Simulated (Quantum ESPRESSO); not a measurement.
# Wannier-interpolated electron–phonon scattering in Pb (Fm-3m), part 2 of 5

How strongly do phonons scatter the electrons of Pb (Fm-3m), and how dense must the meshes be?

Quantum ESPRESSO 7.5; DFT PBEsol, scalar-relativistic, plane waves, PseudoDojo 0.4.1 norm-conserving pseudopotentials.

So far. Step 2 (Relaxation): The volume ends at 29.99 Å³ an atom, -1.1 % from the start. Step 3 (Ground state): The Fermi level lies at 11.42 eV and the pressure is 0.004 GPa.

## (4) Phonons on the coarse mesh

ph.x gives the dynamical matrices and the changes of the potential on a coarse q mesh, which EPW interpolates.

Input file ph.in:

```
phonons
 &inputph
    prefix='x',
    outdir='./tmp',
    tr2_ph=1.0d-14,
    fildyn='x.dyn',
    fildvscf='dvscf',
    ldisp=.true.,
    nq1=4,
    nq2=4,
    nq3=4,
    alpha_mix(1)=0.5,
    amass(1)=207.2,
 /
```

On the command line:

```sh
OMP_NUM_THREADS=1 mpirun -n 8 ph.x -nk 8 -in ph.in > ph.out
```

Output:

```text
[banner, memory and clock lines left out]
Program PHONON v.7.5

     ./tmp/x.save/

     IMPORTANT: XC functional enforced from input :
     Exchange-correlation= PBESOL
                           (   1   4  10   8   0   0   0)
     Any further DFT definition will be discarded
     Please, verify this is what you really want

     G-vector sticks info

     Reading collected, re-writing distributed wavefunctions in ./tmp/

     Dynamical matrices for ( 4, 4, 4)  uniform grid of q-points
     (   8 q-points):
       N         xq(1)         xq(2)         xq(3)
       1   0.000000000   0.000000000   0.000000000
       2   0.176776695   0.176776695  -0.176776695
       3  -0.353553391  -0.353553391   0.353553391
       4   0.353553391   0.000000000   0.000000000
       5  -0.176776695  -0.530330086   0.530330086
       6   0.000000000  -0.353553391   0.353553391
       7  -0.707106781   0.000000000   0.000000000
       8  -0.707106781   0.353553391   0.000000000

     Number and degeneracy of irreps per q-point
       N         xq(1)         xq(2)         xq(3)   N irreps
       1   0.000000000   0.000000000   0.000000000       1
        3
       2   0.176776695   0.176776695  -0.176776695       2
        1   2
       3  -0.353553391  -0.353553391   0.353553391       2
        1   2
       4   0.353553391   0.000000000   0.000000000       2
        1   2
       5  -0.176776695  -0.530330086   0.530330086       3
     No degeneracy
       6   0.000000000  -0.353553391   0.353553391       3
     No degeneracy
       7  -0.707106781   0.000000000   0.000000000       2
        1   2
       8  -0.707106781   0.353553391   0.000000000       2
        1   2

     Saving dvscf to file. Distribute only q points, not irreducible representations.

     Calculation of q =    0.0000000   0.0000000   0.0000000

     phonons

     bravais-lattice index     =            0
     lattice parameter (alat)  =       6.5904  a.u.
     unit-cell volume          =     202.4084 (a.u.)^3
     number of atoms/cell      =            1
     number of atomic types    =            1
     kinetic-energy cut-off    =      56.0000  Ry
     charge density cut-off    =     224.0000  Ry
     convergence threshold     =      1.0E-14
     beta                      =       0.5000
     number of iterations used =            4
     Exchange-correlation= PBESOL
                           (   1   4  10   8   0   0   0)

     celldm(1)=    6.59044  celldm(2)=    0.00000  celldm(3)=    0.00000
     celldm(4)=    0.00000  celldm(5)=    0.00000  celldm(6)=    0.00000

     crystal axes: (cart. coord. in units of alat)
               a(1) = (  0.0000  0.7071  0.7071 )
               a(2) = (  0.7071  0.0000  0.7071 )
               a(3) = (  0.7071  0.7071  0.0000 )

     reciprocal axes: (cart. coord. in units 2 pi/alat)
               b(1) = ( -0.7071  0.7071  0.7071 )
               b(2) = (  0.7071 -0.7071  0.7071 )
               b(3) = (  0.7071  0.7071 -0.7071 )

     Atoms inside the unit cell:

     Cartesian axes

     site n.  atom      mass           positions (alat units)
        1  Pb    207.2000   tau(    1) = (    0.00000    0.00000    0.00000  )

     Computing dynamical matrix for
                    q = (   0.0000000   0.0000000   0.0000000 )

     49 Sym.Ops. (with q -> -q+G )

     G cutoff =  246.4435  (  11575 G-vectors)     FFT grid: ( 32, 32, 32)

     number of k points=   145  Marzari-Vanderbilt smearing, width (Ry)=  0.0200

     PseudoPot. # 1 for Pb read from file:
     ./pseudo/Pb.upf
     Pseudo is Norm-conserving + core correction, Zval = 14.0
     Using radial grid of 1678 points,  6 beta functions with:
                l(1) =   0
                l(2) =   0
                l(3) =   1
                l(4) =   1
                l(5) =   2
                l(6) =   2

     Mode symmetry, O_h (m-3m)  point group:

     Atomic displacements:
     There are    1 irreducible representations

     Representation     1      3 modes -  To be done

     Alpha used in Ewald sum =   2.2000

     Representation #   1 modes #   1   2   3

     Self-consistent Calculation

     Pert. #  1: Fermi energy shift (Ry) =     0.0000E+00     2.7585E-36
     Pert. #  2: Fermi energy shift (Ry) =     1.7233E-26    -5.9558E-37
     Pert. #  3: Fermi energy shift (Ry) =     1.7233E-26    -7.5232E-37

      thresh= 1.000E-02 alpha_mix =  0.500 |ddv_scf|^2 =  4.780E-06

     Pert. #  1: Fermi energy shift (Ry) =    -1.7233E-26    -1.6065E-37
     Pert. #  2: Fermi energy shift (Ry) =     1.7233E-26     1.0188E-37
     Pert. #  3: Fermi energy shift (Ry) =    -8.6165E-27    -6.2693E-38

      thresh= 2.186E-04 alpha_mix =  0.500 |ddv_scf|^2 =  8.166E-08

     Pert. #  1: Fermi energy shift (Ry) =    -9.1550E-26    -1.4694E-39
     Pert. #  2: Fermi energy shift (Ry) =     0.0000E+00    -3.0367E-38
     Pert. #  3: Fermi energy shift (Ry) =    -3.2312E-27     1.3714E-38

      thresh= 2.858E-05 alpha_mix =  0.500 |ddv_scf|^2 =  4.908E-09

     Pert. #  1: Fermi energy shift (Ry) =     8.6165E-26    -5.9387E-39
     Pert. #  2: Fermi energy shift (Ry) =    -1.5510E-25    -6.8571E-39
     Pert. #  3: Fermi energy shift (Ry) =    -6.8932E-26    -7.3468E-40

      thresh= 7.005E-06 alpha_mix =  0.500 |ddv_scf|^2 =  3.291E-11

     Pert. #  1: Fermi energy shift (Ry) =    -2.6711E-25    -7.6530E-41
     Pert. #  2: Fermi energy shift (Ry) =    -5.1699E-26     1.3775E-40
     Pert. #  3: Fermi energy shift (Ry) =    -1.7233E-25    -7.6530E-42

      thresh= 5.737E-07 alpha_mix =  0.500 |ddv_scf|^2 =  6.254E-13

     Pert. #  1: Fermi energy shift (Ry) =    -7.7548E-26    -3.8265E-41
     Pert. #  2: Fermi energy shift (Ry) =     3.4466E-26     1.1958E-42
     Pert. #  3: Fermi energy shift (Ry) =    -7.7548E-26     1.9132E-42

      thresh= 7.908E-08 alpha_mix =  0.500 |ddv_scf|^2 =  2.814E-14

     Pert. #  1: Fermi energy shift (Ry) =     8.6165E-27    -1.6837E-40
     Pert. #  2: Fermi energy shift (Ry) =    -1.7233E-26    -1.0523E-41
     Pert. #  3: Fermi energy shift (Ry) =    -8.6165E-26    -5.3571E-41

      thresh= 1.678E-08 alpha_mix =  0.500 |ddv_scf|^2 =  1.757E-16

     End of self-consistent calculation

     Convergence has been achieved

     Number of q in the star =    1
     List of q in the star:
          1   0.000000000   0.000000000   0.000000000

     Diagonalizing the dynamical matrix

     q = (    0.000000000   0.000000000   0.000000000 )

 **************************************************************************
     freq (    1) =      -0.139247 [THz] =      -4.644779 [cm-1]
     freq (    2) =      -0.139247 [THz] =      -4.644779 [cm-1]
     freq (    3) =      -0.139247 [THz] =      -4.644779 [cm-1]
[...]
thresh= 7.044E-06 alpha_mix =  0.500 |ddv_scf|^2 =  2.576E-10

      thresh= 1.605E-06 alpha_mix =  0.500 |ddv_scf|^2 =  8.152E-12

      thresh= 2.855E-07 alpha_mix =  0.500 |ddv_scf|^2 =  1.600E-14

      thresh= 1.265E-08 alpha_mix =  0.500 |ddv_scf|^2 =  3.400E-15

     End of self-consistent calculation

     Convergence has been achieved

     Representation #   2 modes #   2   3

     Self-consistent Calculation

      thresh= 1.000E-02 alpha_mix =  0.500 |ddv_scf|^2 =  2.164E-05

[...]
End of self-consistent calculation

     Convergence has been achieved

     Number of q in the star =    3
     List of q in the star:
          1  -0.707106781   0.000000000   0.000000000
          2   0.000000000   0.000000000  -0.707106781
          3   0.000000000  -0.707106781   0.000000000

     Diagonalizing the dynamical matrix

     q = (   -0.707106781   0.000000000   0.000000000 )

 **************************************************************************
     freq (    1) =       1.221275 [THz] =      40.737338 [cm-1]
     freq (    2) =       1.221275 [THz] =      40.737338 [cm-1]
     freq (    3) =       2.031698 [THz] =      67.770155 [cm-1]
 **************************************************************************

     Mode symmetry, D_4h(4/mmm) point group:

     freq (   1-   2) =         40.7  [cm-1]   --> E_u  X_5' M_5'
     freq (   3-   3) =         67.8  [cm-1]   --> A_2u X_4' M_4'

     Calculation of q =   -0.7071068   0.3535534   0.0000000

     G-vector sticks info

     Title:
     phonons

     bravais-lattice index     =            0
     lattice parameter (alat)  =       6.5904  a.u.
     unit-cell volume          =     202.4084 (a.u.)^3
     number of atoms/cell      =            1
     number of atomic types    =            1
     number of electrons       =        14.00
     number of Kohn-Sham states=           11
     kinetic-energy cutoff     =      56.0000  Ry
     charge density cutoff     =     224.0000  Ry
     Exchange-correlation= PBESOL
                           (   1   4  10   8   0   0   0)

     celldm(1)=   6.590442  celldm(2)=   0.000000  celldm(3)=   0.000000
     celldm(4)=   0.000000  celldm(5)=   0.000000  celldm(6)=   0.000000

     crystal axes: (cart. coord. in units of alat)
               a(1) = (   0.000000   0.707107   0.707107 )
               a(2) = (   0.707107   0.000000   0.707107 )
               a(3) = (   0.707107   0.707107   0.000000 )

     reciprocal axes: (cart. coord. in units 2 pi/alat)
               b(1) = ( -0.707107  0.707107  0.707107 )
               b(2) = (  0.707107 -0.707107  0.707107 )
               b(3) = (  0.707107  0.707107 -0.707107 )

     PseudoPot. # 1 for Pb read from file:
     ./pseudo/Pb.upf
     Pseudo is Norm-conserving + core correction, Zval = 14.0
     Using radial grid of 1678 points,  6 beta functions with:
[...]
l(5) =   2
                l(6) =   2

     atomic species   valence    mass     pseudopotential
     Pb               14.00   207.20000     Pb( 1.00)

     48 Sym. Ops., with inversion, found

   Cartesian axes

     site n.     atom                  positions (alat units)
         1        Pb     tau(   1) = (   0.0000000   0.0000000   0.0000000  )

     number of k points=  1178  Marzari-Vanderbilt smearing, width (Ry)=  0.0200

     Number of k-points >= 100: set verbosity='high' to print them.

     Dense  grid:    11575 G-vectors     FFT dimensions: (  32,  32,  32)

     The potential is recalculated from file :
     ./tmp/_ph0/x.q_8/x.save/charge-density

     Starting wfcs are    9 atomic +    2 random wfcs

     Band Structure Calculation
     Davidson diagonalization with overlap

     ethr =  7.14E-11,  avg # of iterations = 14.7

     End of band structure calculation

     Number of k-points >= 100: set verbosity='high' to print the bands.

     the Fermi energy is    11.4243 ev

     Writing config to output data dir ./tmp/_ph0/x.q_8/x.save/ :
     XML data file

     phonons

     bravais-lattice index     =            0
     lattice parameter (alat)  =       6.5904  a.u.
     unit-cell volume          =     202.4084 (a.u.)^3
     number of atoms/cell      =            1
     number of atomic types    =            1
     kinetic-energy cut-off    =      56.0000  Ry
     charge density cut-off    =     224.0000  Ry
     convergence threshold     =      1.0E-14
     beta                      =       0.5000
     number of iterations used =            4
     Exchange-correlation= PBESOL
                           (   1   4  10   8   0   0   0)

     celldm(1)=    6.59044  celldm(2)=    0.00000  celldm(3)=    0.00000
     celldm(4)=    0.00000  celldm(5)=    0.00000  celldm(6)=    0.00000

     crystal axes: (cart. coord. in units of alat)
               a(1) = (  0.0000  0.7071  0.7071 )
               a(2) = (  0.7071  0.0000  0.7071 )
               a(3) = (  0.7071  0.7071  0.0000 )

     reciprocal axes: (cart. coord. in units 2 pi/alat)
               b(1) = ( -0.7071  0.7071  0.7071 )
               b(2) = (  0.7071 -0.7071  0.7071 )
               b(3) = (  0.7071  0.7071 -0.7071 )

     Atoms inside the unit cell:

     Cartesian axes

     site n.  atom      mass           positions (alat units)
        1  Pb    207.2000   tau(    1) = (    0.00000    0.00000    0.00000  )

     Computing dynamical matrix for
                    q = (  -0.7071068   0.3535534   0.0000000 )

      8 Sym.Ops. (no q -> -q+G )

     G cutoff =  246.4435  (  11575 G-vectors)     FFT grid: ( 32, 32, 32)

     number of k points=  1178  Marzari-Vanderbilt smearing, width (Ry)=  0.0200

     PseudoPot. # 1 for Pb read from file:
     ./pseudo/Pb.upf
     Pseudo is Norm-conserving + core correction, Zval = 14.0
     Using radial grid of 1678 points,  6 beta functions with:
                l(1) =   0
                l(2) =   0
                l(3) =   1
                l(4) =   1
                l(5) =   2
                l(6) =   2

     Mode symmetry, D_2d (-42m) point group:

     Atomic displacements:
     There are    2 irreducible representations

     Representation     1      1 modes -  To be done

     Representation     2      2 modes -  To be done

     Alpha used in Ewald sum =   2.2000

     Representation #   1 mode #   1

     Self-consistent Calculation

[...]
thresh= 2.665E-08 alpha_mix =  0.500 |ddv_scf|^2 =  1.649E-15

     End of self-consistent calculation

     Convergence has been achieved

     Representation #   2 modes #   2   3

     Self-consistent Calculation

      thresh= 1.000E-02 alpha_mix =  0.500 |ddv_scf|^2 =  6.096E-05

      thresh= 7.808E-04 alpha_mix =  0.500 |ddv_scf|^2 =  1.131E-05

      thresh= 3.363E-04 alpha_mix =  0.500 |ddv_scf|^2 =  1.296E-08

      thresh= 1.138E-05 alpha_mix =  0.500 |ddv_scf|^2 =  3.428E-10

      thresh= 1.852E-06 alpha_mix =  0.500 |ddv_scf|^2 =  3.806E-11

      thresh= 6.170E-07 alpha_mix =  0.500 |ddv_scf|^2 =  5.116E-13

      thresh= 7.153E-08 alpha_mix =  0.500 |ddv_scf|^2 =  8.871E-15

     End of self-consistent calculation

     Convergence has been achieved

     Number of q in the star =    6
     List of q in the star:
          1  -0.707106781   0.353553391  -0.000000000
          2   0.707106781   0.000000000   0.353553391
          3   0.707106781   0.000000000  -0.353553391
          4   0.707106781  -0.353553391   0.000000000
          5   0.353553391   0.000000000  -0.707106781
          6  -0.353553391  -0.000000000   0.707106781

     Diagonalizing the dynamical matrix

     q = (   -0.707106781   0.353553391   0.000000000 )

 **************************************************************************
     freq (    1) =       1.686291 [THz] =      56.248617 [cm-1]
     freq (    2) =       1.861767 [THz] =      62.101850 [cm-1]
     freq (    3) =       1.861767 [THz] =      62.101850 [cm-1]
 **************************************************************************

     Mode symmetry, D_2d (-42m) point group:

     freq (   1-   1) =         56.2  [cm-1]   --> B_2  X_3  W_2
     freq (   2-   3) =         62.1  [cm-1]   --> E    X_5  W_3
```

It took 13 min on 8 MPI ranks of Arm Neoverse V2, shared host; 1.8 h of CPU time.

This step gave:

* lowest frequency off the zone centre: 25.27 cm⁻¹
* largest magnitude of the acoustic modes at the zone centre, before the sum rule: 4.645 cm⁻¹

Frequencies at the irreducible wavevectors:

```tsv
q1	q2	q3	star	mode 1 (cm⁻¹)	mode 2 (cm⁻¹)	mode 3 (cm⁻¹)
0	0	0	1	-4.6	-4.6	-4.6
0	0	0.25	8	25.3	25.3	58.2
0	0	0.5	4	33.8	33.8	78.1
0	0.25	0.25	6	37.5	37.5	62.9
0	0.25	0.5	24	42.3	54.5	70.3
0	0.25	-0.25	12	36.4	54.1	73
0	0.5	0.5	3	40.7	40.7	67.8
0.25	0.5	-0.25	6	56.2	62.1	62.1
```

The lowest mode off the zone centre lies at 25.3 cm⁻¹ and the highest of all solved modes at 78.1 cm⁻¹, so the solved wavevectors are stable. The acoustic modes at the centre lie within 4.6 cm⁻¹ of zero before the sum rule is imposed.

## (5) Bands for the check

Bands on a path serve later as the test of the Wannier interpolation; inside the frozen window, points that lie on the coarse mesh match by construction, and those between them test it.

Input file bands.in:

```
 &control
    calculation='bands',
    prefix='x',
    outdir='./tmp',
    pseudo_dir='./pseudo',
    verbosity='high',
 /
 &system
    ibrav=0,
    nat=1,
    ntyp=1,
    ecutwfc=56.0,
    occupations='smearing',
    smearing='mv',
    degauss=0.02,
    nbnd=21,
 /
 &electrons
    conv_thr=1.0d-10,
 /
ATOMIC_SPECIES
 Pb    207.2000  Pb.upf
CELL_PARAMETERS angstrom
     0.000000000    2.466043000    2.466043000
     2.466043000    0.000000000    2.466043000
     2.466043000    2.466043000    0.000000000
ATOMIC_POSITIONS crystal
 Pb     0.000000000   0.000000000   0.000000000
K_POINTS crystal
35
 0.37500000 0.37500000 0.75000000 0.02857143
 0.34375000 0.34375000 0.68750000 0.02857143
 0.31250000 0.31250000 0.62500000 0.02857143
 0.28125000 0.28125000 0.56250000 0.02857143
[the list of k-points goes on]
```

On the command line:

```sh
OMP_NUM_THREADS=1 mpirun -n 8 pw.x -nk 8 -in bands.in > bands.out
```

Output:

```text
[banner, memory and clock lines left out]
[...]
number of Kohn-Sham states=           21
     number of k points=    35  Marzari-Vanderbilt smearing, width (Ry)=  0.0200
```

Run time: 1.9 s. Hardware: 8 MPI ranks.

## (6) States on the coarse mesh

Wannier functions need the states on a full uniform k mesh, and the couplings need it to be a multiple of the q mesh.

Input file nscf.in:

```
 &control
    calculation='nscf',
    prefix='x',
    outdir='./tmp',
    pseudo_dir='./pseudo',
    verbosity='high',
 /
 &system
    ibrav=0,
    nat=1,
    ntyp=1,
    ecutwfc=56.0,
    occupations='smearing',
    smearing='mv',
    degauss=0.02,
    nbnd=21,
 /
 &electrons
    conv_thr=1.0d-11,
 /
ATOMIC_SPECIES
 Pb    207.2000  Pb.upf
CELL_PARAMETERS angstrom
     0.000000000    2.466043000    2.466043000
     2.466043000    0.000000000    2.466043000
     2.466043000    2.466043000    0.000000000
ATOMIC_POSITIONS crystal
 Pb     0.000000000   0.000000000   0.000000000
K_POINTS crystal
1728
 0.00000000 0.00000000 0.00000000 0.00057870
 0.00000000 0.00000000 0.08333333 0.00057870
 0.00000000 0.00000000 0.16666667 0.00057870
 0.00000000 0.00000000 0.25000000 0.00057870
[the list of k-points goes on]
```

On the command line:

```sh
OMP_NUM_THREADS=1 mpirun -n 8 pw.x -nk 8 -in nscf.in > nscf.out
```

Output:

```text
[banner, memory and clock lines left out]
[...]
number of Kohn-Sham states=           21
     the Fermi energy is    11.4575 ev
```

Run time: 55 s. Hardware: 8 MPI ranks; 7.4 min of CPU time.

Numbers from this step:

* Fermi energy: 11.46 eV

(Part 2 of 5 ends here.)

[The logs of pw.x and epw.x are selected lines.]

[Logs are printed without paths, hosts, clocks, repeated set-up lines and the standing remarks that a program may print on its own settings, such as how far it seeks lower states.]

[Hosts, paths, dates, database ids (printed as entryN), source tags and the programs' standing remarks are cut or masked in the printed files.]
